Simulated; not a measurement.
**The W2CS2 MXene monolayer under a gate**

How does the W2CS2 MXene monolayer take up charge from its gate?

Main program and level: unnamed code; plane-wave DFT, PBEsol-D3(BJ), built-in PAW, in the first sound run; inputs show where later runs differ.

## 1. Set-up

The cell holds 5 atoms: 2 S, 2 W and 1 C. Its edges and angles: a = 3.125 Å, b = 3.125 Å, c = 42.950 Å, α = 90.0°, β = 90.0°, γ = 120.0°. Vacuum lies along c.

## 2. Relaxing the slab

The starting cell is a guess, so the in-plane lattice and the atoms are relaxed first, with the slab cut off from its images along the normal.

Input file input.yaml:

```yaml
crystal:
  lattice:
    - [3.125408, 0.0, 0.0]
    - [-1.562704, 2.7066827252, 0.0]
    - [0.0, 0.0, 42.9500848997]
  atoms:
    - { symbol: S, position: [0.3333333333, 0.6666666667, 0.4307325595] }
    - { symbol: W, position: [0.6666666667, 0.3333333333, 0.4712875368] }
    - { symbol: C, position: [0.0, 0.0, 0.5] }
    - { symbol: W, position: [0.3333333333, 0.6666666667, 0.5287124632] }
    - { symbol: S, position: [0.6666666667, 0.3333333333, 0.5692674405] }
  periodic: [true, true, false]
kpoints:
  mp_grid: { grid: [12, 12, 1] }
hamiltonian:
  xc: pbesol
  dispersion: d3bj
scf:
  occupations: { method: fermi_dirac, width: 0.05 }
  convergence: { dr2_threshold: 1.0e-09 }
relax:
  f_tol: 0.004
  max_steps: 90
  cell: {}
output:
  write_potential: true
  write_density: true
  volumetric_format: npy
```

The run is started by

```
dft run input.yaml --threads 4 --pin off --max-ram 6144MiB --backend cpu --events-out ev --progress --plain --runs-dir out
```

Numbers of over 12 decimals in the logs are rounded to 6 here.

Log:

```text
Warning: relax.cell: scf.convergence.dr2_threshold = 1e-9 eV is looser than the 1.96536856803e-10 eV advised for a relaxation that steers and ends on the stress (1e-10 eV for each atom of the cell: 5, times the square of relax.cell.stress_2d_tol = 0.05 N/m over 16.0 Å (the atoms' height at the walk's start and 5 Å past either face), 3.135e-2 GPa, over a crystal's default 0.05). What an SCF threshold leaves in a stress goes as its square root, and in the free energy as the threshold itself, and one threshold admits the most on a small cell: [figures from the program's tests cut] Set scf.convergence.dr2_threshold to 1.96536856803e-10 eV or tighter. [rest of the remark cut]
Engine: dft, x86_64-unknown-linux-gnu
Pseudopotentials: kind: paw
Pseudopotential: S, paw, valence charge 6, recommended cutoff 420 eV (normal), S.paw
Pseudopotential: W, paw, valence charge 14, recommended cutoff 420 eV (normal), W.paw
Pseudopotential: C, paw, valence charge 4, recommended cutoff 420 eV (normal), C.paw
Functional definition: PBEsol
  exchange = pbesol_x
  correlation = pbesol_c
Crystal: 5 atoms, lattice volume = 363.336 Å³
Basis set: ecut = 420 eV, 7067 PW (Γ), exchange–correlation on 48×48×576 points (8 copies of the dense FFT grid, shifted against one another)
Bands: 27, of which v1, the nominal top of the filled ones, is band 22 counted from 1 (21 counted from 0)
Symmetry: 12 space group operations
Space group: P-3m1 (ITA 164), of the structure as read, at distance tolerance 7.1e-5 Å
k-points: 19 of 144
Non-local potential: S, projectors of the file, l = 0: 2, l = 1: 2, l = 2: 2
Non-local potential: W, projectors of the file, l = 0: 3, l = 1: 2, l = 2: 2, l = 3: 1
Non-local potential: C, projectors of the file, l = 0: 2, l = 1: 2, l = 2: 1
PAW form: soft (Blöchl's): semilocal exchange-correlation on the pseudo side does not see the compensation charge
PAW frozen core: S, regenerated for the run's functional, and the local potential with it (the file was generated under x = pbe(κ = 0.804, μ = 0.219515), c = pbe(β = 0.066725))
PAW frozen core: W, regenerated for the run's functional, and the local potential with it (the file was generated under x = pbe(κ = 0.804, μ = 0.219515), c = pbe(β = 0.066725))
PAW frozen core: C, regenerated for the run's functional, and the local potential with it (the file was generated under x = pbe(κ = 0.804, μ = 0.219515), c = pbe(β = 0.066725))
PAW one-centre angular grid: S, 110 points (default); XC on 64 Gauss nodes
PAW one-centre angular grid: W, 590 points (default); XC on 64 Gauss nodes
PAW one-centre angular grid: C, 110 points (default); XC on 64 Gauss nodes
Initial density: superposition of atomic densities (neutral atoms: chi_scale 0, normalization atom), corrected by the library's trained network
Initial wavefunctions: pseudopotential atomic-orbital guess
Functional: x = pbesol(κ = 0.804, μ = 0.123457), c = pbesol(β = 0.046)
SCF iter   1: F=—  HF=-22532.364762 eV  |F-HF|=—  |Δ(HF+E_count)|=         —  Δρ=3.45e-3  dr2=5.79e-2  ethr=1.77e-3  ⟨swp⟩=15.6  Hψ=4180  notcnv=0
preconditioner: auto → LDOS  [metal: Δε(μ)=0.040 eV  Ē_g=7.641 eV  σ=0.050 eV  W_gap=0.20  n_scr=26 (ndim 8)  ℏωp=10.3 eV  f_vac=0.772  D(μ)=3.07/eV (n_scr^D=16)  β→1.0]
SCF iter   2: F=—  HF=-22532.359659 eV  |F-HF|=—  |Δ(HF+E_count)|=   5.10e-3  Δρ=1.11e-3  dr2=5.73e-3  ethr=1.32e-4  ⟨swp⟩=3.1  Hψ=1480  notcnv=0
SCF iter   3: F=—  HF=-22532.358909 eV  |F-HF|=—  |Δ(HF+E_count)|=   7.50e-4  Δρ=3.12e-4  dr2=7.03e-4  ethr=1.30e-5  ⟨swp⟩=3.7  Hψ=1361  notcnv=0
SCF iter   4: F=—  HF=-22532.358745 eV  |F-HF|=—  |Δ(HF+E_count)|=   1.64e-4  Δρ=6.81e-5  dr2=3.16e-5  ethr=1.60e-6  ⟨swp⟩=3.4  Hψ=1251  notcnv=0
SCF iter   5: F=—  HF=-22532.358813 eV  |F-HF|=—  |Δ(HF+E_count)|=   6.81e-5  Δρ=1.78e-5  dr2=9.28e-7  ethr=7.18e-8  ⟨swp⟩=3.5  Hψ=1171  notcnv=0
SCF iter   6: F=—  HF=-22532.358808 eV  |F-HF|=—  |Δ(HF+E_count)|=   4.55e-6  Δρ=4.14e-6  dr2=3.84e-8  ethr=2.11e-9  ⟨swp⟩=3.5  Hψ=1241  notcnv=0
SCF iter   7: F=—  HF=-22532.358809 eV  |F-HF|=—  |Δ(HF+E_count)|=   5.48e-7  Δρ=8.34e-7  dr2=2.18e-9  ethr=8.72e-11  ⟨swp⟩=3.6  Hψ=1309  notcnv=0
SCF iter   8: F=-22532.358809 eV  HF=-22532.358809 eV  |F-HF|=6.51e-9  |Δ(HF+E_count)|=   3.08e-8  Δρ=1.96e-7  dr2=1.09e-10  ethr=2.27e-12  ⟨swp⟩=14.7  Hψ=5178  notcnv=0
SCF 1 converged in 8 iterations: F = -22532.358809 eV  dr2 = 1.09e-10
  greatest PAW one-centre occupation: 1.000 electrons in one spin orbital (limit 2), on the W atom at site 3 (counted from 0), in its partial waves of l = 0
relax step   1: F+E_penalty+E_count = -22532.35880892 eV  Δ(F+E_penalty+E_count) = +0.000e0 eV  max|allowed force component| = 1.605e0 eV/Å  Δτ_max = 0.0000 Å  P = -7.863 N/m  Ω = 363.336 Å³  fix = [c, alpha, beta]  reactions: c -0.000 N/m  (8 SCF iters, accepted)
Crystal: 5 atoms, lattice volume = 361.220 Å³
Basis set: ecut = 420 eV, 7031 PW (Γ), exchange–correlation on 48×48×576 points (8 copies of the dense FFT grid, shifted against one another)
Initial density: handed on by an earlier stage of this run
Initial wavefunctions: those handed on with the density
iter 1 solved again at ethr=7.08e-4 eV; its pass at ethr=3.10e-3 eV (dr2=3.12e-1 eV) is discarded
SCF iter   1: F=—  HF=-22532.771225 eV  |F-HF|=—  |Δ(HF+E_count)|=         —  Δρ=6.69e-3  dr2=3.19e-1  ethr=7.08e-4  ⟨swp⟩=2.2  Hψ=5096  notcnv=0
preconditioner: auto → LDOS  [insulator: Δε(μ)=0.159 eV  Ē_g=8.116 eV  σ=0.050 eV  W_gap=0.59  n_scr=26 (ndim 8)  ℏωp=10.3 eV  f_vac=0.784  D(μ)=1.84/eV (n_scr^D=12)  ε∞_Penn≈2.6  β→1.0]
SCF iter   2: F=—  HF=-22532.752627 eV  |F-HF|=—  |Δ(HF+E_count)|=   1.86e-2  Δρ=3.60e-3  dr2=2.28e-1  ethr=7.08e-4  ⟨swp⟩=4.1  Hψ=1128  notcnv=0
SCF iter   3: F=—  HF=-22532.724391 eV  |F-HF|=—  |Δ(HF+E_count)|=   2.82e-2  Δρ=4.64e-4  dr2=1.18e-3  ethr=5.19e-4  ⟨swp⟩=3.4  Hψ=976  notcnv=0
SCF iter   4: F=—  HF=-22532.725940 eV  |F-HF|=—  |Δ(HF+E_count)|=   1.55e-3  Δρ=3.80e-4  dr2=7.08e-4  ethr=2.68e-6  ⟨swp⟩=4.6  Hψ=1523  notcnv=0
SCF iter   5: F=—  HF=-22532.725782 eV  |F-HF|=—  |Δ(HF+E_count)|=   1.58e-4  Δρ=7.30e-5  dr2=2.15e-5  ethr=1.61e-6  ⟨swp⟩=3.1  Hψ=970  notcnv=0
SCF iter   6: F=—  HF=-22532.725753 eV  |F-HF|=—  |Δ(HF+E_count)|=   2.98e-5  Δρ=4.23e-5  dr2=1.15e-5  ethr=4.89e-8  ⟨swp⟩=3.4  Hψ=1269  notcnv=0
SCF iter   7: F=—  HF=-22532.725748 eV  |F-HF|=—  |Δ(HF+E_count)|=   4.31e-6  Δρ=1.14e-5  dr2=6.50e-7  ethr=2.62e-8  ⟨swp⟩=3.5  Hψ=988  notcnv=0
SCF iter   8: F=—  HF=-22532.725743 eV  |F-HF|=—  |Δ(HF+E_count)|=   5.22e-6  Δρ=2.49e-6  dr2=3.45e-8  ethr=1.48e-9  ⟨swp⟩=3.4  Hψ=1234  notcnv=0
[...]
preconditioner: auto → LDOS  [metal: Δε(μ)=0.031 eV  Ē_g=8.223 eV  σ=0.050 eV  W_gap=0.15  n_scr=24 (ndim 8)  ℏωp=10.0 eV  f_vac=0.794  D(μ)=2.86/eV (n_scr^D=14)  β→1.0]
SCF iter   2: F=—  HF=-22532.760176 eV  |F-HF|=—  |Δ(HF+E_count)|=   3.90e-2  Δρ=1.30e-3  dr2=3.81e-3  ethr=5.60e-4  ⟨swp⟩=3.5  Hψ=889  notcnv=0
SCF iter   3: F=—  HF=-22532.762716 eV  |F-HF|=—  |Δ(HF+E_count)|=   2.54e-3  Δρ=2.75e-4  dr2=2.69e-4  ethr=8.66e-6  ⟨swp⟩=3.5  Hψ=1300  notcnv=0
SCF iter   4: F=—  HF=-22532.763067 eV  |F-HF|=—  |Δ(HF+E_count)|=   3.51e-4  Δρ=1.08e-4  dr2=1.03e-4  ethr=6.12e-7  ⟨swp⟩=4.2  Hψ=1420  notcnv=0
SCF iter   5: F=—  HF=-22532.763057 eV  |F-HF|=—  |Δ(HF+E_count)|=   1.00e-5  Δρ=3.89e-5  dr2=7.21e-6  ethr=2.35e-7  ⟨swp⟩=3.6  Hψ=1079  notcnv=0
SCF iter   6: F=—  HF=-22532.763024 eV  |F-HF|=—  |Δ(HF+E_count)|=   3.38e-5  Δρ=1.23e-5  dr2=7.77e-7  ethr=1.64e-8  ⟨swp⟩=3.6  Hψ=1139  notcnv=0
SCF iter   7: F=—  HF=-22532.763013 eV  |F-HF|=—  |Δ(HF+E_count)|=   1.05e-5  Δρ=2.52e-6  dr2=3.07e-8  ethr=1.77e-9  ⟨swp⟩=3.3  Hψ=1177  notcnv=0
SCF iter   8: F=—  HF=-22532.763013 eV  |F-HF|=—  |Δ(HF+E_count)|=   4.72e-8  Δρ=4.09e-7  dr2=1.02e-9  ethr=6.99e-11  ⟨swp⟩=3.6  Hψ=1287  notcnv=0
SCF iter   9: F=-22532.763013 eV  HF=-22532.763013 eV  |F-HF|=1.68e-9  |Δ(HF+E_count)|=   1.79e-8  Δρ=1.03e-7  dr2=4.27e-11  ethr=2.27e-12  ⟨swp⟩=14.4  Hψ=4988  notcnv=0
SCF 3 converged in 9 iterations: F = -22532.763013 eV  dr2 = 4.27e-11
relax step   3: F+E_penalty+E_count = -22532.76301311 eV  Δ(F+E_penalty+E_count) = -3.727e-2 eV  max|allowed force component| = 1.038e0 eV/Å  Δτ_max = 0.1953 Å  P = +6.071 N/m  Ω = 384.214 Å³  energy of the carried Pulay correction = -2.762e-3 eV  fix = [c, alpha, beta]  reactions: c +0.000 N/m  (9 SCF iters, accepted)
[...]
relax step   4: F+E_penalty+E_count = -22532.89637950 eV  Δ(F+E_penalty+E_count) = -1.334e-1 eV  max|allowed force component| = 2.232e-1 eV/Å  Δτ_max = 0.1084 Å  P = -0.437 N/m  Ω = 381.834 Å³  energy of the carried Pulay correction = -2.455e-3 eV  fix = [c, alpha, beta]  reactions: c -0.000 N/m  (9 SCF iters, accepted)
[...]
relax step   5: F+E_penalty+E_count = -22532.89768316 eV  Δ(F+E_penalty+E_count) = -1.304e-3 eV  max|allowed force component| = 2.434e-2 eV/Å  Δτ_max = 0.0053 Å  P = -0.100 N/m  Ω = 381.653 Å³  energy of the carried Pulay correction = -2.432e-3 eV  fix = [c, alpha, beta]  reactions: c -0.000 N/m  (6 SCF iters, accepted)
[...]
relax step   6: F+E_penalty+E_count = -22532.89776475 eV  Δ(F+E_penalty+E_count) = -8.159e-5 eV  max|allowed force component| = 9.220e-4 eV/Å  Δτ_max = 0.0015 Å  P = +0.002 N/m  Ω = 381.333 Å³  energy of the carried Pulay correction = -2.390e-3 eV  fix = [c, alpha, beta]  reactions: c +0.000 N/m  (5 SCF iters, accepted)
Initial wavefunctions: pseudopotential atomic-orbital guess (no wavefunctions were taken with the density)
iter 1 solved again at ethr=3.37e-7 eV; its pass at ethr=3.10e-3 eV (dr2=1.48e-4 eV) is discarded
SCF iter   1: F=—  HF=-22532.899932 eV  |F-HF|=—  |Δ(HF+E_count)|=         —  Δρ=9.63e-5  dr2=3.74e-6  ethr=3.37e-7  ⟨swp⟩=6.8  Hψ=7048  notcnv=0
SCF iter   2: F=—  HF=-22532.900869 eV  |F-HF|=—  |Δ(HF+E_count)|=   9.37e-4  Δρ=1.70e-5  dr2=1.36e-6  ethr=8.50e-9  ⟨swp⟩=3.9  Hψ=1393  notcnv=0
SCF iter   3: F=—  HF=-22532.900864 eV  |F-HF|=—  |Δ(HF+E_count)|=   4.52e-6  Δρ=6.44e-6  dr2=2.20e-7  ethr=3.10e-9  ⟨swp⟩=3.3  Hψ=1039  notcnv=0
SCF iter   4: F=—  HF=-22532.900868 eV  |F-HF|=—  |Δ(HF+E_count)|=   3.88e-6  Δρ=1.69e-6  dr2=1.22e-8  ethr=5.00e-10  ⟨swp⟩=3.1  Hψ=1131  notcnv=0
SCF iter   5: F=-22532.900868 eV  HF=-22532.900868 eV  |F-HF|=6.11e-8  |Δ(HF+E_count)|=   4.91e-7  Δρ=2.77e-7  dr2=3.73e-10  ethr=2.27e-12  ⟨swp⟩=16.5  Hψ=6256  notcnv=0
SCF 7 converged in 5 iterations: F = -22532.900868 eV  dr2 = 3.73e-10
relax step   7: F+E_penalty+E_count = -22532.90086847 eV  Δ(F+E_penalty+E_count) = -3.104e-3 eV  max|allowed force component| = 6.347e-4 eV/Å  Δτ_max = 0.0000 Å  P = +0.050 N/m  Ω = 381.333 Å³  fix = [c, alpha, beta]  reactions: c +0.000 N/m  stress off target by 4.96e-2 N/m on what of the cell is left free  SCF on the basis re-selected at this cell (its energy is not comparable with the rows above)  (5 SCF iters)
basis re-selected at this cell: Δ(F+E_penalty+E_count) = -3.104e-3 eV, ΔP = +0.048 N/m vs the last step (what re-selecting the basis moved, of the pressure what is left beyond the Pulay correction that the steps carried, after the strain that the cell walked since its last selection, with what the two solves' SCF thresholds leave and, on support functions, any second-order correction that the steps lacked; it is no m [...]
WARN: The input density's exchange-correlation potential varies sharply where the density is thin. Do not read a vacuum level from v_tot or v_xc, or from such a field of the output density. On a cell that repeats whose density bears no net charge and no dipole along the vacuum's axis use v_es (v_loc + v_h of the components); under efield.dipole_correction with no amplitude use v_es + v_field, which holds any external [...]
SCF converged after 5 iterations
Free energy (F): -22532.900868 eV
Harris-Foulkes:  -22532.900868 eV  (|F-HF|=6.11e-8)
Internal energy: -22532.889836 eV  (E = F + TS)
E sigma→0 (E₀):  -22532.895352 eV
Entropy (-TS):   -0.011033 eV (-2.207 meV/atom)
Fermi energy:    -4.971979 eV
--- Per-component energies (eV) ---
  E_band       = -1174.150833
  E_kinetic    = 1210.761206
  E_local      = -174684.264911  (includes V_loc(G=0)·N_el)
  E_nonlocal   = 89.797962
  E_hartree    = 86597.804578
  E_xc         = -773.155778
  E_vxc        = -714.878478  (∫ρ·V_xc dr)
  E_paw        = -18135.754972  (= ΣΔE_a)
  E_vpaw       = -271.175476  (= ΣTr[D̂ρ^β])
  E_aug_tail   = -0.000124  (compensation charges beyond the density's cutoff)
  E_ewald      = 83162.847618
  E_disp       = -1.513996  (pairwise vdW)
  E_core_change = 0.588583  (= ΣΔE_core)
  E_smearing   = -0.011033  (= −TS)
  E_closure    = -0.000000  (closes the sum)
  Σ components = -22532.900868   (vs F -22532.900868, Δ=0.00e0)
--- Forces (eV/Å), atoms counted from 1 ---
  atom   1  S      0.00000000     0.00000000    -0.00063467
  atom   2  W     -0.00000000    -0.00000000     0.00021307
  atom   3  C      0.00000000    -0.00000000     0.00000000
  atom   4  W      0.00000000     0.00000000    -0.00021307
  atom   5  S     -0.00000000    -0.00000000     0.00063467
  max |Σ_I F_I| component: 3.70e-17 eV/Å
--- 2D stress c σ (N/m, compression-positive) ---
        0.049575       0.000000      -0.000000
        0.000000       0.049575      -0.000000
       -0.000000      -0.000000       0.000000
  P = ½ c Tr σ = 0.0496 N/m
--- Band table (eV; the first three rows and the last of 19) ---
  k-point 0: bands = [... 18 lower, -7.5876, -7.5876, -6.3007, -5.5978, -5.5978, -4.3828, -4.3828, -3.8900, ... 1 higher]
  k-point 1: bands = [... 18 lower, -7.8266, -7.4681, -6.6629, -5.5634, -5.4522, -4.3571, -4.1733, -3.4602, ... 1 higher]
  k-point 2: bands = [... 18 lower, -7.8205, -7.6124, -7.2871, -5.6432, -5.2199, -4.1909, -3.5670, -3.5418, ... 1 higher]
  k-point 18: bands = [... 18 lower, -9.3580, -9.3580, -5.7672, -5.7672, -5.5684, -3.3288, -3.3288, -2.7616, ... 1 higher]
  the weakly bound empty levels are not read free of the cell's end (no_gap_told)
--- Relaxed structure (6 steps of the walk, 6 accepted, 1 SCFs on fresh bases) ---
  F+E_penalty+E_count = -22532.90086847 eV   max|allowed force component| = 6.347e-4 eV/Å   (the final SCF, on the basis selected at the relaxed cell)
  cell:  # Å, volume = 381.3330 Å³
    - [3.201878, 0.0, 0]
    - [-1.600939, 2.772908, 0]
    - [0, 0, 42.9500848997]
  atoms:
    - { symbol: S, position: [0.333333, 0.666667, 0.437298] }
    - { symbol: W, position: [0.666667, 0.333333, 0.475044] }
    - { symbol: C, position: [0, 0, 0.500000] }
    - { symbol: W, position: [0.333333, 0.666667, 0.524956] }
    - { symbol: S, position: [0.666667, 0.333333, 0.562702] }
```

The job ended after 18 s (4 threads of Intel Xeon Platinum 8488C (Sapphire Rapids), shared host; peak memory 0.89 GiB).

Step by step:

| step | energy less that of the first step (eV) | largest force component (eV/Å) | volume (Å³) |
| --- | --- | --- | --- |
| 1 | 0.0000 | 1.6050 | 363.34 |
| 2 | -0.3669 | 1.4150 | 361.22 |
| 3 | -0.4042 | 1.0378 | 384.21 |
| 4 | -0.5376 | 0.2232 | 381.83 |
| 5 | -0.5389 | 0.0243 | 381.65 |
| 6 | -0.5390 | 0.0009 | 381.33 |
| 7* | -0.5421 | 0.0006 | 381.33 |

Relaxation steps marked * repeat the geometry before them on a plane-wave basis chosen anew for their cell, so energy and pressure can jump there.

Forces are held to the 12 operations that the run works with; a distortion that breaks them can't arise in this run.

| cell as run | before | after | change |
| --- | --- | --- | --- |
| a (Å) | 3.125 | 3.202 | +2.4 % |
| b (Å) | 3.125 | 3.202 | +2.4 % |

The atoms that moved most (Å, along periodic axes as changes of fractional coordinates times the final cell, across vacuum about the mean position):

| atom | dx | dy | dz | length |
| --- | --- | --- | --- | --- |
| S5 | 0.000 | 0.000 | -0.282 | 0.282 |
| S1 | 0.000 | 0.000 | 0.282 | 0.282 |
| W4 | 0.000 | 0.000 | -0.161 | 0.161 |
| W2 | 0.000 | 0.000 | 0.161 | 0.161 |

Final coordinates:

```xyz
5
Lattice="3.2019 0.0000 0.0000 -1.6009 2.7729 0.0000 0.0000 0.0000 42.9501" Properties=species:S:1:pos:R:3
S     0.0000    1.8486   18.7820
W     1.6009    0.9243   20.4032
C     0.0000    0.0000   21.4750
W     0.0000    1.8486   22.5469
S     1.6009    0.9243   24.1681
```

Numbers from this step:

```
energy at zero smearing : -22532.8954 eV
```

The lattice constant a goes from 3.125 to 3.202 Å.

(Part 1 of 4 ends here.)

[Logs are printed without paths, hosts, clocks, repeated set-up lines and the standing remarks that a program may print on its own settings, such as how far it seeks lower states.]

[Hosts, paths, dates, database ids (printed as entryN), source tags and the programs' standing remarks are cut or masked in the printed files.]

[Maps of the electrostatic potential energy from the program leave out the sawtooth potential of an applied field or a dipole correction, so their vacuum need not be flat; planar profiles and work functions include it.]
